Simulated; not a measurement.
# Thickness series of a Hf/SiC/Hf junction, part 5 of 7

Aim: the conductance of Hf/SiC/Hf junctions as the barrier thickens. Both electrodes are Hf hcp(0001); the barrier is SiC zinc blende(111) (whole bilayers). In the first transport cell, after relaxation, the nearest pair of electrode and barrier is Hf–C at 2.18 Å, along the normal, at the lower face and Hf–Si at 2.86 Å, along the normal, at the upper one. All share a net of side 3.2 Å, which strains the lower electrode by +0.0 % and the barrier by +3.3 %, against typed lattice constants near PBE's. The first steps treat the bulk electrodes alone.

PBE DFT, plane waves, PAW files (the session's first sound run).

So far, transmission at the Fermi level (a spin, zone mean): step 4 (T(E) of the junction) 0.0529; step 5 (conductance on a fine mesh, atomic planes in the barrier 4, gap between the …) 0.155; step 6 (conductance, 28 atoms) 0.0734. Also channels of the lower lead: step 4 0.708; step 6 0.673.

### Step 8. Conductance, atomic planes in the barrier 12, gap between the electrodes 18.18 Å

Level of this step: PBE DFT, plane waves, PAW files; ballistic transmission by layer matching between semi-infinite leads.

System of this step: Hf/SiC/Hf. The cell holds 34 atoms: 22 Hf, 6 C and 6 Si. Its edges and angles: a = 3.200 Å, b = 3.200 Å, c = 82.942 Å, α = 90.0°, β = 90.0°, γ = 120.0°. Regions: left electrode, 11 atoms (11 Hf); barrier, 12 atoms (6 C and 6 Si); right electrode, 11 atoms (11 Hf). Vacuum lies along c.

Barrier layers are added or taken out in the middle, and the relaxed faces stay.

The input, input.yaml:

```yaml
crystal:
  lattice:
    - [3.2, 0.0, 0.0]
    - [-1.6, 2.7712812921, 0.0]
    - [0.0, 0.0, 82.9422274661]
  atoms:
    - { symbol: Hf, position: [0.33333333, 0.66666667, 0.0843960937] }
    - { symbol: Hf, position: [0.0, 0.0, 0.115011254] }
    - { symbol: Hf, position: [0.33333333, 0.66666667, 0.1456264143] }
    - { symbol: Hf, position: [0.0, 0.0, 0.1762415746] }
    - { symbol: Hf, position: [0.33333333, 0.66666667, 0.2068567349] }
    - { symbol: Hf, position: [0.0, 0.0, 0.2374718952] }
    - { symbol: Hf, position: [0.33333333, 0.66666667, 0.2680870554] }
    - { symbol: Hf, position: [0.0, 0.0, 0.2987022157] }
    - { symbol: Hf, position: [0.33333333, 0.66666667, 0.329317376] }
    - { symbol: Hf, position: [0.0, 0.0, 0.3599325363] }
    - { symbol: Hf, position: [0.33333333, 0.66666667, 0.3909718677] }
    - { symbol: C, position: [0.33333333, 0.66666667, 0.41722245] }
    - { symbol: Si, position: [0.66666667, 0.33333333, 0.4240611831] }
    - { symbol: C, position: [0.66666667, 0.33333333, 0.4471671192] }
    - { symbol: Si, position: [0.0, 0.0, 0.4544514656] }
    - { symbol: C, position: [0.0, 0.0, 0.4773980994] }
    - { symbol: Si, position: [0.33333333, 0.66666667, 0.4846824459] }
    - { symbol: C, position: [0.33333333, 0.66666667, 0.5076290796] }
    - { symbol: Si, position: [0.66666667, 0.33333333, 0.5149134261] }
    - { symbol: C, position: [0.66666667, 0.33333333, 0.5378600599] }
    - { symbol: Si, position: [0.0, 0.0, 0.5451444063] }
    - { symbol: C, position: [0.0, 0.0, 0.5680910401] }
    - { symbol: Si, position: [0.33333333, 0.66666667, 0.5756746348] }
    - { symbol: Hf, position: [0.33333333, 0.66666667, 0.6102114315] }
    - { symbol: Hf, position: [0.0, 0.0, 0.6400674637] }
    - { symbol: Hf, position: [0.33333333, 0.66666667, 0.670682624] }
    - { symbol: Hf, position: [0.0, 0.0, 0.7012977843] }
    - { symbol: Hf, position: [0.33333333, 0.66666667, 0.7319129446] }
    - { symbol: Hf, position: [0.0, 0.0, 0.7625281048] }
    - { symbol: Hf, position: [0.33333333, 0.66666667, 0.7931432651] }
    - { symbol: Hf, position: [0.0, 0.0, 0.8237584254] }
    - { symbol: Hf, position: [0.33333333, 0.66666667, 0.8543735857] }
    - { symbol: Hf, position: [0.0, 0.0, 0.884988746] }
    - { symbol: Hf, position: [0.33333333, 0.66666667, 0.9156039063] }
kpoints:
  mp_grid: { grid: [12, 12, 1] }
scf:
  occupations: { method: fermi_dirac, width: 0.1 }
  max_iter: 150
hamiltonian:
  xc: pbe
output:
  transmission:
    kmesh: [30, 30]
    e_range: [-0.26, 0.27]
    de: 0.0375
    leads: [[4, 6], [28, 30]]
```

On the command line:

```bash
$ dft run input.yaml --threads 4 --pin off --max-ram 12288MiB --backend cpu --events-out ev --progress --plain --runs-dir out
```

Numbers of over 12 decimals in the logs are rounded to 6 here.

The log of the run:

```text
[...]
Crystal: 34 atoms, lattice volume = 735.540 Å³
Basis set: ecut = 420 eV, 14533 PW (Γ)
Bands: 372, of which v1, the nominal top of the filled ones, is band 310 counted from 1 (309 counted from 0)
Symmetry: 6 space group operations
[...]
k-points: 19 of 144 (time reversal used)
[...]
channels       : 6.733333e-1 a spin
[...]
slowest decay  : 0.0561 /Å at (0.2000, 0.0000)
[...]
filled         : 24.6 meV under the level at which it is neutral
    channels       : 6.733333e-1 a spin
[...]
slowest decay  : 0.0555 /Å at (0.2000, 0.0000)
  junction   : crystal 0 to crystal 1, 19.12 to 60.13 Å
    transmission   : 1.406617e-3 a spin
[...]
resistance     : 7.6805e-1 Ω µm² beyond half of each lead's own
[key lines of the parts left out:]
SCF converged after 11 iterations
Free energy (F): -351188.813977 eV
Fermi energy:    14.411302 eV
```

The job ended after 10 min (4 threads of Arm Neoverse V1, shared host; peak memory 6.9 GiB).

G = 1.3e12 S/m² (1/G = 0.770 Ω µm²), 0.085 times the step before of this kind. The largest error estimate is 97 %, from the leads' potential steps. In the worse lead the potential repeats within 87 meV, which the program flags as too much for a lead, so G carries that doubt.

### Step 9. Conductance, atomic planes in the barrier 14, gap between the electrodes 20.69 Å

System of this step: Hf/SiC/Hf. The cell holds 36 atoms: 22 Hf, 7 C and 7 Si. Its edges and angles: a = 3.200 Å, b = 3.200 Å, c = 85.450 Å, α = 90.0°, β = 90.0°, γ = 120.0°. Regions: left electrode, 11 atoms (11 Hf); barrier, 14 atoms (7 C and 7 Si); right electrode, 11 atoms (11 Hf). Vacuum lies along c.

Barrier layers are added or taken out in the middle, and the relaxed faces stay.

The input, input.yaml:

```yaml
crystal:
  lattice:
    - [3.2, 0.0, 0.0]
    - [-1.6, 2.7712812921, 0.0]
    - [0.0, 0.0, 85.4496523047]
  atoms:
    - { symbol: Hf, position: [0.33333333, 0.66666667, 0.0819195844] }
    - { symbol: Hf, position: [0.0, 0.0, 0.1116363769] }
    - { symbol: Hf, position: [0.33333333, 0.66666667, 0.1413531694] }
    - { symbol: Hf, position: [0.0, 0.0, 0.1710699619] }
    - { symbol: Hf, position: [0.33333333, 0.66666667, 0.2007867545] }
    - { symbol: Hf, position: [0.0, 0.0, 0.230503547] }
    - { symbol: Hf, position: [0.33333333, 0.66666667, 0.2602203395] }
    - { symbol: Hf, position: [0.0, 0.0, 0.289937132] }
    - { symbol: Hf, position: [0.33333333, 0.66666667, 0.3196539246] }
    - { symbol: Hf, position: [0.0, 0.0, 0.3493707171] }
    - { symbol: Hf, position: [0.33333333, 0.66666667, 0.3794992339] }
    - { symbol: C, position: [0.33333333, 0.66666667, 0.4049795221] }
    - { symbol: Si, position: [0.66666667, 0.33333333, 0.4116175801] }
    - { symbol: C, position: [0.66666667, 0.33333333, 0.4340454983] }
    - { symbol: Si, position: [0.0, 0.0, 0.4411160937] }
    - { symbol: C, position: [0.0, 0.0, 0.4633893841] }
    - { symbol: Si, position: [0.33333333, 0.66666667, 0.4704599795] }
    - { symbol: C, position: [0.33333333, 0.66666667, 0.4927332699] }
    - { symbol: Si, position: [0.66666667, 0.33333333, 0.4998038653] }
    - { symbol: C, position: [0.66666667, 0.33333333, 0.5220771557] }
    - { symbol: Si, position: [0.0, 0.0, 0.5291477511] }
    - { symbol: C, position: [0.0, 0.0, 0.5514210415] }
    - { symbol: Si, position: [0.33333333, 0.66666667, 0.5584916369] }
    - { symbol: C, position: [0.33333333, 0.66666667, 0.5807649273] }
    - { symbol: Si, position: [0.66666667, 0.33333333, 0.5881259899] }
    - { symbol: Hf, position: [0.66666667, 0.33333333, 0.6216493427] }
    - { symbol: Hf, position: [0.33333333, 0.66666667, 0.6506292829] }
    - { symbol: Hf, position: [0.66666667, 0.33333333, 0.6803460754] }
    - { symbol: Hf, position: [0.33333333, 0.66666667, 0.710062868] }
    - { symbol: Hf, position: [0.66666667, 0.33333333, 0.7397796605] }
    - { symbol: Hf, position: [0.33333333, 0.66666667, 0.769496453] }
    - { symbol: Hf, position: [0.66666667, 0.33333333, 0.7992132455] }
    - { symbol: Hf, position: [0.33333333, 0.66666667, 0.8289300381] }
    - { symbol: Hf, position: [0.66666667, 0.33333333, 0.8586468306] }
    - { symbol: Hf, position: [0.33333333, 0.66666667, 0.8883636231] }
    - { symbol: Hf, position: [0.66666667, 0.33333333, 0.9180804156] }
kpoints:
  mp_grid: { grid: [12, 12, 1] }
scf:
  occupations: { method: fermi_dirac, width: 0.1 }
  max_iter: 150
hamiltonian:
  xc: pbe
output:
  transmission:
    kmesh: [30, 30]
    e_range: [-0.26, 0.27]
    de: 0.0375
    leads: [[4, 6], [30, 32]]
```

The log of the run:

```text
[...]
Crystal: 36 atoms, lattice volume = 757.776 Å³
Basis set: ecut = 420 eV, 15009 PW (Γ)
Bands: 377, of which v1, the nominal top of the filled ones, is band 314 counted from 1 (313 counted from 0)
Symmetry: 6 space group operations
[...]
k-points: 19 of 144 (time reversal used)
[...]
channels       : 6.733333e-1 a spin
[...]
slowest decay  : 0.0551 /Å at (0.2000, 0.0000)
[...]
filled         : 24.7 meV under the level at which it is neutral
    channels       : 6.733333e-1 a spin
[...]
slowest decay  : 0.0554 /Å at (0.2000, 0.0000)
  junction   : crystal 0 to crystal 1, 20.27 to 63.79 Å
    transmission   : 4.041292e-4 a spin
[...]
resistance     : 2.7622e0 Ω µm² beyond half of each lead's own
[key lines of the parts left out:]
SCF converged after 12 iterations
Free energy (F): -352075.896462 eV
Fermi energy:    14.263528 eV
```

The job ended after 11 min (4 threads; peak memory 7.1 GiB; 42 min of CPU time).

One spin. Table of transmission, zone mean by energy, zero at the Fermi level:

```csv
energy (eV),"transmission, zone mean"
-0.260,9.0e-4
-0.223,8.6e-4
-0.185,9.6e-4
-0.147,6.0e-4
-0.110,4.8e-4
-0.072,4.1e-4
-0.035,4.1e-4
0.003,4.0e-4
0.040,4.1e-4
0.077,4.5e-4
0.115,4.0e-4
0.152,3.7e-4
0.190,4.2e-4
0.228,5.5e-4
0.265,4.9e-4
```

G = 3.6e11 S/m² (1/G = 2.76 Ω µm²), 0.28 times the step before of this kind. Apart from band edges and resonances, the largest error estimate is 42 %, from the leads' potential steps. For edges and narrow resonances that could lie between the energies solved the program puts 63 %, while dropping every other energy moves G by 0.9 %. In the worse lead the potential repeats within 32 meV, which the program flags as too much for a lead, so G carries that doubt.

### Step 10. Conductance on a fine mesh, atomic planes in the barrier 16, gap between the electrodes 23.2 Å

System of this step: Hf/SiC/Hf. The cell holds 38 atoms: 22 Hf, 8 C and 8 Si. Cell: a = 3.200 Å, b = 3.200 Å, c = 87.957 Å, α = 90.0°, β = 90.0°, γ = 120.0°. Regions: left electrode, 11 atoms (11 Hf); barrier, 16 atoms (8 C and 8 Si); right electrode, 11 atoms (11 Hf). Vacuum lies along c.

Barrier layers are added or taken out in the middle, and the relaxed faces stay.

The input, input.yaml:

```yaml
crystal:
  lattice:
    - [3.2, 0.0, 0.0]
    - [-1.6, 2.7712812921, 0.0]
    - [0.0, 0.0, 87.9570771433]
  atoms:
    - { symbol: Hf, position: [0.33333333, 0.66666667, 0.0795842725] }
    - { symbol: Hf, position: [0.0, 0.0, 0.1084539175] }
    - { symbol: Hf, position: [0.33333333, 0.66666667, 0.1373235625] }
    - { symbol: Hf, position: [0.0, 0.0, 0.1661932074] }
    - { symbol: Hf, position: [0.33333333, 0.66666667, 0.1950628524] }
    - { symbol: Hf, position: [0.0, 0.0, 0.2239324974] }
    - { symbol: Hf, position: [0.33333333, 0.66666667, 0.2528021423] }
    - { symbol: Hf, position: [0.0, 0.0, 0.2816717873] }
    - { symbol: Hf, position: [0.33333333, 0.66666667, 0.3105414322] }
    - { symbol: Hf, position: [0.0, 0.0, 0.3394110772] }
    - { symbol: Hf, position: [0.33333333, 0.66666667, 0.3686807092] }
    - { symbol: C, position: [0.33333333, 0.66666667, 0.3934346215] }
    - { symbol: Si, position: [0.66666667, 0.33333333, 0.399883446] }
    - { symbol: C, position: [0.66666667, 0.33333333, 0.4216720032] }
    - { symbol: Si, position: [0.0, 0.0, 0.4285410346] }
    - { symbol: C, position: [0.0, 0.0, 0.450179372] }
    - { symbol: Si, position: [0.33333333, 0.66666667, 0.4570484034] }
    - { symbol: C, position: [0.33333333, 0.66666667, 0.4786867409] }
    - { symbol: Si, position: [0.66666667, 0.33333333, 0.4855557722] }
    - { symbol: C, position: [0.66666667, 0.33333333, 0.5071941097] }
    - { symbol: Si, position: [0.0, 0.0, 0.514063141] }
    - { symbol: C, position: [0.0, 0.0, 0.5357014785] }
    - { symbol: Si, position: [0.33333333, 0.66666667, 0.5425705098] }
    - { symbol: C, position: [0.33333333, 0.66666667, 0.5642088473] }
    - { symbol: Si, position: [0.66666667, 0.33333333, 0.5710778787] }
    - { symbol: C, position: [0.66666667, 0.33333333, 0.5927162161] }
    - { symbol: Si, position: [0.0, 0.0, 0.5998674342] }
    - { symbol: Hf, position: [0.0, 0.0, 0.6324351245] }
    - { symbol: Hf, position: [0.66666667, 0.33333333, 0.6605889228] }
    - { symbol: Hf, position: [0.0, 0.0, 0.6894585678] }
    - { symbol: Hf, position: [0.66666667, 0.33333333, 0.7183282127] }
    - { symbol: Hf, position: [0.0, 0.0, 0.7471978577] }
    - { symbol: Hf, position: [0.66666667, 0.33333333, 0.7760675026] }
    - { symbol: Hf, position: [0.0, 0.0, 0.8049371476] }
    - { symbol: Hf, position: [0.66666667, 0.33333333, 0.8338067926] }
    - { symbol: Hf, position: [0.0, 0.0, 0.8626764375] }
    - { symbol: Hf, position: [0.66666667, 0.33333333, 0.8915460825] }
    - { symbol: Hf, position: [0.0, 0.0, 0.9204157275] }
kpoints:
  mp_grid: { grid: [12, 12, 1] }
scf:
  occupations: { method: fermi_dirac, width: 0.1 }
  max_iter: 150
hamiltonian:
  xc: pbe
output:
  transmission:
    kmesh: [30, 30]
    e_range: [-0.26, 0.27]
    de: 0.0375
    leads: [[4, 6], [32, 34]]
```

The log of the run:

```text
[...]
Crystal: 38 atoms, lattice volume = 780.012 Å³
Basis set: ecut = 420 eV, 15461 PW (Γ)
Bands: 382, of which v1, the nominal top of the filled ones, is band 318 counted from 1 (317 counted from 0)
Symmetry: 6 space group operations
[...]
k-points: 19 of 144 (time reversal used)
[...]
channels       : 6.733333e-1 a spin
[...]
slowest decay  : 0.0561 /Å at (0.2000, 0.0000)
[...]
filled         : 24.6 meV under the level at which it is neutral
    channels       : 6.733333e-1 a spin
[...]
slowest decay  : 0.0555 /Å at (0.2000, 0.0000)
  junction   : crystal 0 to crystal 1, 19.12 to 65.15 Å
    transmission   : 1.261866e-4 a spin
[...]
resistance     : 8.7562e0 Ω µm² beyond half of each lead's own
[key lines of the parts left out:]
SCF converged after 12 iterations
Free energy (F): -352962.979471 eV
Fermi energy:    14.124279 eV
```

It took 12 min on 4 threads; peak memory 7.4 GiB.

G = 1.1e11 S/m² (1/G = 8.76 Ω µm²), 0.32 times the step before of this kind. The largest error estimate is 98 %, from the leads' potential steps. In the worse lead the potential repeats within 87 meV, which the program flags as too much for a lead, so G carries that doubt.

### Step 11. Conductance on a fine mesh, atomic planes in the barrier 18, gap between the electrodes 25.71 Å

System of this step: Hf/SiC/Hf. The cell holds 40 atoms: 22 Hf, 9 C and 9 Si. Its edges and angles: a = 3.200 Å, b = 3.200 Å, c = 90.465 Å, α = 90.0°, β = 90.0°, γ = 120.0°. Regions: left electrode, 11 atoms (11 Hf); barrier, 18 atoms (9 C and 9 Si); right electrode, 11 atoms (11 Hf). Vacuum lies along c.

Barrier layers are added or taken out in the middle, and the relaxed faces stay.

The input, input.yaml:

```yaml
crystal:
  lattice:
    - [3.2, 0.0, 0.0]
    - [-1.6, 2.7712812921, 0.0]
    - [0.0, 0.0, 90.4645019819]
  atoms:
    - { symbol: Hf, position: [0.33333333, 0.66666667, 0.0773784175] }
    - { symbol: Hf, position: [0.0, 0.0, 0.105447876] }
    - { symbol: Hf, position: [0.33333333, 0.66666667, 0.1335173346] }
    - { symbol: Hf, position: [0.0, 0.0, 0.1615867931] }
    - { symbol: Hf, position: [0.33333333, 0.66666667, 0.1896562517] }
    - { symbol: Hf, position: [0.0, 0.0, 0.2177257102] }
    - { symbol: Hf, position: [0.33333333, 0.66666667, 0.2457951688] }
    - { symbol: Hf, position: [0.0, 0.0, 0.2738646273] }
    - { symbol: Hf, position: [0.33333333, 0.66666667, 0.3019340859] }
    - { symbol: Hf, position: [0.0, 0.0, 0.3300035444] }
    - { symbol: Hf, position: [0.33333333, 0.66666667, 0.3584619035] }
    - { symbol: C, position: [0.33333333, 0.66666667, 0.3825297061] }
    - { symbol: Si, position: [0.66666667, 0.33333333, 0.388799787] }
    - { symbol: C, position: [0.66666667, 0.33333333, 0.409984426] }
    - { symbol: Si, position: [0.0, 0.0, 0.4166630668] }
    - { symbol: C, position: [0.0, 0.0, 0.4377016497] }
    - { symbol: Si, position: [0.33333333, 0.66666667, 0.4443802905] }
    - { symbol: C, position: [0.33333333, 0.66666667, 0.4654188734] }
    - { symbol: Si, position: [0.66666667, 0.33333333, 0.4720975142] }
    - { symbol: C, position: [0.66666667, 0.33333333, 0.4931360971] }
    - { symbol: Si, position: [0.0, 0.0, 0.4998147379] }
    - { symbol: C, position: [0.0, 0.0, 0.5208533208] }
    - { symbol: Si, position: [0.33333333, 0.66666667, 0.5275319616] }
    - { symbol: C, position: [0.33333333, 0.66666667, 0.5485705445] }
    - { symbol: Si, position: [0.66666667, 0.33333333, 0.5552491853] }
    - { symbol: C, position: [0.66666667, 0.33333333, 0.5762877682] }
    - { symbol: Si, position: [0.0, 0.0, 0.5829664091] }
    - { symbol: C, position: [0.0, 0.0, 0.6040049919] }
    - { symbol: Si, position: [0.33333333, 0.66666667, 0.610957998] }
    - { symbol: Hf, position: [0.33333333, 0.66666667, 0.6426230023] }
    - { symbol: Hf, position: [0.0, 0.0, 0.6699964556] }
    - { symbol: Hf, position: [0.33333333, 0.66666667, 0.6980659141] }
    - { symbol: Hf, position: [0.0, 0.0, 0.7261353727] }
    - { symbol: Hf, position: [0.33333333, 0.66666667, 0.7542048312] }
    - { symbol: Hf, position: [0.0, 0.0, 0.7822742898] }
    - { symbol: Hf, position: [0.33333333, 0.66666667, 0.8103437483] }
    - { symbol: Hf, position: [0.0, 0.0, 0.8384132069] }
    - { symbol: Hf, position: [0.33333333, 0.66666667, 0.8664826654] }
    - { symbol: Hf, position: [0.0, 0.0, 0.894552124] }
    - { symbol: Hf, position: [0.33333333, 0.66666667, 0.9226215825] }
kpoints:
  mp_grid: { grid: [12, 12, 1] }
scf:
  occupations: { method: fermi_dirac, width: 0.1 }
  max_iter: 150
hamiltonian:
  xc: pbe
output:
  transmission:
    kmesh: [30, 30]
    e_range: [-0.26, 0.27]
    de: 0.0375
    leads: [[4, 6], [34, 36]]
```

The log of the run:

```text
[...]
Crystal: 40 atoms, lattice volume = 802.248 Å³
Basis set: ecut = 420 eV, 15915 PW (Γ)
Bands: 387, of which v1, the nominal top of the filled ones, is band 322 counted from 1 (321 counted from 0)
Symmetry: 6 space group operations
[...]
k-points: 19 of 144 (time reversal used)
[...]
channels       : 6.733333e-1 a spin
[...]
slowest decay  : 0.0551 /Å at (0.2000, 0.0000)
[...]
filled         : 24.7 meV under the level at which it is neutral
    channels       : 6.733333e-1 a spin
[...]
slowest decay  : 0.0554 /Å at (0.2000, 0.0000)
  junction   : crystal 0 to crystal 1, 20.27 to 68.80 Å
    transmission   : 4.071803e-5 a spin
[...]
resistance     : 2.7380e1 Ω µm² beyond half of each lead's own
[key lines of the parts left out:]
SCF converged after 13 iterations
Free energy (F): -353850.062109 eV
Fermi energy:    13.992762 eV
```

Run time: 13 min. Hardware: 4 threads; peak memory 7.5 GiB.

One spin. Table of transmission, zone mean by energy, zero at the Fermi level:

```csv
energy (eV),"transmission, zone mean"
-0.260,1.2e-4
-0.223,1.1e-4
-0.185,1.2e-4
-0.147,7.2e-5
-0.110,5.6e-5
-0.072,4.6e-5
-0.035,4.6e-5
0.003,4.1e-5
0.040,3.9e-5
0.077,3.6e-5
0.115,3.0e-5
0.152,2.6e-5
0.190,2.6e-5
0.228,3.2e-5
0.265,2.8e-5
```

G = 3.7e10 S/m² (1/G = 27.4 Ω µm²), 0.32 times the step before of this kind. Apart from band edges and resonances, the largest error estimate is 48 %, from the leads' potential steps. For edges and narrow resonances that could lie between the energies solved the program puts 144 %, while dropping every other energy moves G by 2.1 %. In the worse lead the potential repeats within 32 meV, which the program flags as too much for a lead, so G carries that doubt.

### Step 12. Comparing the runs

Times are for 4 threads of Arm Neoverse V1, shared host. The runs compared:

```csv
no.,gap between the electrodes (Å),junction conductance (S/m²),resistance-area product beyond the leads (Ω um²),time,memory (GiB)
1,8.15,1.33e14,0.005779,8.7 min,5.8
2,10.66,6.63e13,0.01337,9 min,6.1
3,13.17,1.52e13,0.06388,10 min,6.3
4,18.18,1.30e12,0.7681,10 min,6.9
5,20.69,3.62e11,2.762,11 min,7.1
6,23.2,1.14e11,8.756,12 min,7.4
7,25.71,3.65e10,27.38,13 min,7.5
```

The runs together. Transmission, zone mean against energy, zero at the Fermi level:

```csv
energy (eV),8.15,10.66,13.17,20.69,23.2,25.71
-0.260,0.131,0.0625,0.0221,9.0e-4,3.3e-4,1.2e-4
-0.223,0.125,0.0634,0.0221,8.6e-4,3.2e-4,1.1e-4
-0.185,0.130,0.0749,0.0249,9.6e-4,3.4e-4,1.2e-4
-0.147,0.122,0.0670,0.0177,6.0e-4,2.1e-4,7.2e-5
-0.110,0.116,0.0605,0.0154,4.8e-4,1.7e-4,5.6e-5
-0.072,0.121,0.0544,0.0128,4.1e-4,1.4e-4,4.6e-5
-0.035,0.142,0.0595,0.0152,4.1e-4,1.4e-4,4.6e-5
0.003,0.155,0.0734,0.0179,4.0e-4,1.3e-4,4.1e-5
0.040,0.171,0.0929,0.0193,4.1e-4,1.2e-4,3.9e-5
0.077,0.174,0.116,0.0212,4.5e-4,1.3e-4,3.6e-5
0.115,0.167,0.111,0.0217,4.0e-4,1.1e-4,3.0e-5
0.152,0.165,0.0999,0.0208,3.7e-4,1.1e-4,2.6e-5
0.190,0.172,0.0982,0.0205,4.2e-4,1.1e-4,2.6e-5
0.228,0.189,0.107,0.0254,5.5e-4,1.1e-4,3.2e-5
0.265,0.212,0.108,0.0220,4.9e-4,1.0e-4,2.8e-5
```

### Step 13. Fit against thickness

This step: Fit of the logarithm of the conductance against the barrier's thickness, from PBE DFT, plane waves, PAW files.

No new run: the logarithm is fitted against the thickness.

Numbers from this step:

- decay constant of the conductance: 0.48 Å⁻¹
- r.m.s. misfit of ln G: 0.14

From the end points alone, β = ln(1.33e+14 / 3.65e+10) / 17.56 Å = 8.20 / 17.56 Å = 0.47 Å⁻¹. One end point carries an error estimate of 75 %; a factor of 1.8 on it would move β by 0.03 Å⁻¹.

(Part 5 of 7 ends here.)

[Logs are printed without paths, hosts, clocks, repeated set-up lines and the standing remarks that a program may print on its own settings, such as how far it seeks lower states.]

[Hosts, paths, dates, database ids (printed as entryN), source tags and the programs' standing remarks are cut or masked in the printed files.]
